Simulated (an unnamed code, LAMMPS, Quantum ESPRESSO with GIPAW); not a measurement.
# What 23Na NMR sees in a model phosphosilicate glass

The model is a phosphosilicate glass of 28 atoms, P2Si3Na8O15, relaxed by DFT.

```xyz
28
Lattice="8.0301 0.2249 -0.0157 0.2249 6.3841 0.1571 -0.0157 0.1571 7.3663" Properties=species:S:1:pos:R:3 pbc="T T T"
P     7.5108    2.9149    1.7929
P     2.5405    6.0364    2.6228
Si    1.4624    3.4208    6.7903
Si    0.5625    1.4762    4.3544
Si    5.6826    1.3965    5.1154
Na    8.2384    5.0906    4.0201
Na    5.4973    6.2792    2.6285
Na    4.1484    3.6841    4.9569
Na    6.4987    4.7127    6.7535
Na    2.9935    2.7646    2.3500
Na    3.2290    6.0032    6.8249
Na    4.7733    1.9068    0.3080
Na    8.1794    6.8950    7.5801
O     3.0380    3.5533    7.0758
O     1.1741    2.1114    5.7244
O     1.2651    5.4951    1.9995
O     0.7373    4.7494    6.2724
O     7.2587    0.7986    4.5424
O     3.4120    4.9454    3.2696
O     0.2465    2.7016    3.2594
O     5.1959    0.2245    6.1564
O     6.7503    1.6245    1.5869
O     0.7500    2.6455    0.8438
O     4.7148    1.6587    3.8554
O     6.7310    4.2113    1.7146
O     1.8105    0.5956    3.7338
O     3.3618    6.9196    1.6598
O     6.0315    2.7781    5.8977
```

Atoms are numbered through the whole cell, in this order.

```tsv
atom	surroundings	mean bond (Å)
Na6	Na[6]	2.499
Na7	Na[5]	2.463
Na8	Na[4]	2.323
Na9	Na[4]	2.273
Na10	Na[7]	2.640
Na11	Na[4]	2.524
Na12	Na[5]	2.379
Na13	Na[6]	2.598
```

Estimate the calculated NMR parameters of the sites listed (PBE; shieldings by GIPAW, field gradients by a separate PAW run).

Shifts follow from reference lines fitted to measured solids with this functional and these files. 23Na: δ = (558.5 − σ) / 1.367, zero at aqueous Na+, fitted to 5 measured sites in Na2S, Na2Si2O5, NaCl, NaF and NaOH, with a scatter of 2.9 ppm (standard error over the points kept). Those crystals were relaxed in atoms and cell by the unnamed code on the PAW set used for this model (soft_1). The σ that goes into the line is σ_iso plus the shape term of a spherical sample, 7.3 ppm here. Of the shifts, some of 23Na (fitted from 7.17 to 49.8 ppm) lie beyond the fitted range, where the error can exceed the scatter.

σ_iso holds no macroscopic shape term. C_Q is for 23Na.

```tsv
atom	σ_iso (ppm)	span (ppm)	δ_iso (ppm)	C_Q (MHz)	η_Q
Na6	537.3	33.4	10.1	5.20	0.66
Na7	550.2	27.4	0.7	3.88	0.63
Na8	522.0	43.6	21.3	4.77	0.85
Na9	514.1	42.4	27.1	-4.10	0.38
Na10	556.2	34.5	-3.7	4.29	0.68
Na11	549.6	37.4	1.1	-3.27	0.57
Na12	528.3	21.7	16.7	2.77	0.54
Na13	550.6	32.3	0.4	4.64	0.56
```

The 23Na shift falls as the mean bond lengthens (correlation -0.94 over 8 atoms). A cell this small, quenched at 50 K/ps, samples local units but gives no reliable shares of them. Strain and the lack of motion tend to raise the couplings of tetrahedral and modifier sites above measured ones. The k mesh (2×2×2, shifted) is coarse and was not converged for this cell. The reference line of 23Na has a scatter of 2.9 ppm.

Measured cost of this study's runs, whether or not they are used above (PBE, Na8Si3P2O15, 28 atoms, k-mesh 2×2×2), on shared hosts:

| program | run | cutoff | hardware | wall time |
| --- | --- | --- | --- | --- |
| unnamed code | SCF and fields at the nuclei | 420 eV | 4 threads of Arm Neoverse V1 | 12 s |

Each time is that of one step. Some steps read the files of earlier runs, which need not all be listed here.

[Logs are printed without paths, hosts, clocks, repeated set-up lines and the standing remarks that a program may print on its own settings, such as how far it seeks lower states.]

[Hosts, paths, dates, database ids (printed as entryN), source tags and the programs' standing remarks are cut or masked in the printed files.]

[Where a shifted k mesh is named, it is that of the shielding runs; field gradients and relaxations by the unnamed code can have run on the unshifted mesh.]

[This study's Quantum ESPRESSO runs used a patched development version (8.0dev).]
